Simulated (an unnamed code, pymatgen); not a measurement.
**Diffraction from Li2ScBr4 with the Br site 1 moved along a free direction**

Space group I-4 (no. 82), a = 6.2023 Å, c = 11.4704 Å.

```csv
site,atom,x,y,z
8g,Br,0.2670,0.2438,0.1226
2a,Sc,0,0,0
2d,Li,1/2,0,1/4
2b,Li,1/2,1/2,0
```

A made-up structure: cell and coordinates come from a PBE relaxation of a made-up starting structure.

The pattern is calculated, not measured: kinematic powder X-ray diffraction, neutral independent atoms without anomalous dispersion, Lorentz-polarisation factor of an unpolarised beam without monochromator (pymatgen; no thermal factor). In this Laue class inequivalent planes fall at the same angle; a line is named by one strong member, which may differ between radiations.

Radiation: X-rays of λ = 0.6199 Å; lines of intensity 0.1 or more. Sites are counted in the order of the table. The series: the Br site 1 moved along a free direction, symmetry kept. The site goes to (0.2691, 0.2399, 0.1190); (0.2756, 0.2280, 0.1082) at the smallest and largest shift.

Line positions don't change along the series; relative intensities do.

```csv
2θ (°),hkl,shift (Å) = 0,0.05,0.1,0.2
6.20,002,2.4,3.8,5.6,10.6
6.51,101,4.2,4.9,5.8,7.9
8.11,110,1.6,1.5,1.4,1.3
10.21,112,100.0,100.0,100.0,100.0
10.93,103,1.9,1.9,2.0,2.7
11.47,200,24.6,24.5,24.4,24.5
12.41,004,10.3,10.2,9.9,8.9
13.05,202,0.6,0.2,<0.1,0.2
13.20,211,3.6,4.3,5.2,8.2
14.84,114,0.9,1.6,3.0,7.5
15.87,123,1.6,2.0,2.5,3.4
16.25,220,19.0,18.8,18.7,18.3
16.57,105,0.6,0.6,0.6,0.5
16.93,204,34.6,34.0,33.1,30.3
17.41,222,0.6,1.1,1.6,2.9
17.52,301,1.3,1.4,1.6,2.2
```

Among lines that reach an intensity of 2 and stay in both lists, at shift (Å) = 0.2 114 rises most in proportion (0.9 to 7.5) and 004 falls most (10.3 to 8.9). Each list is scaled to its own strongest line, so a change of that line moves all others; ratios of lines are what counts.

Wall times in the study that this comes from, which may hold more runs than are used here (Li2ScBr4), all on 4 threads of Intel Xeon 6975P-C (Granite Rapids), shared host:

| program | run | level | atoms | k-mesh | cutoff | runs | wall time |
| --- | --- | --- | --- | --- | --- | --- | --- |
| pymatgen | X-ray powder pattern | – | – | – | – | 4 | 0.95 to 0.99 s each |
| unnamed code | cell relaxation | PBE | 7 | 6×6×6 | 420 eV | 1 | 17 s |

[Logs are printed without paths, hosts, clocks, repeated set-up lines and the standing remarks that a program may print on its own settings, such as how far it seeks lower states.]

[A formula made up here can match a known compound.]
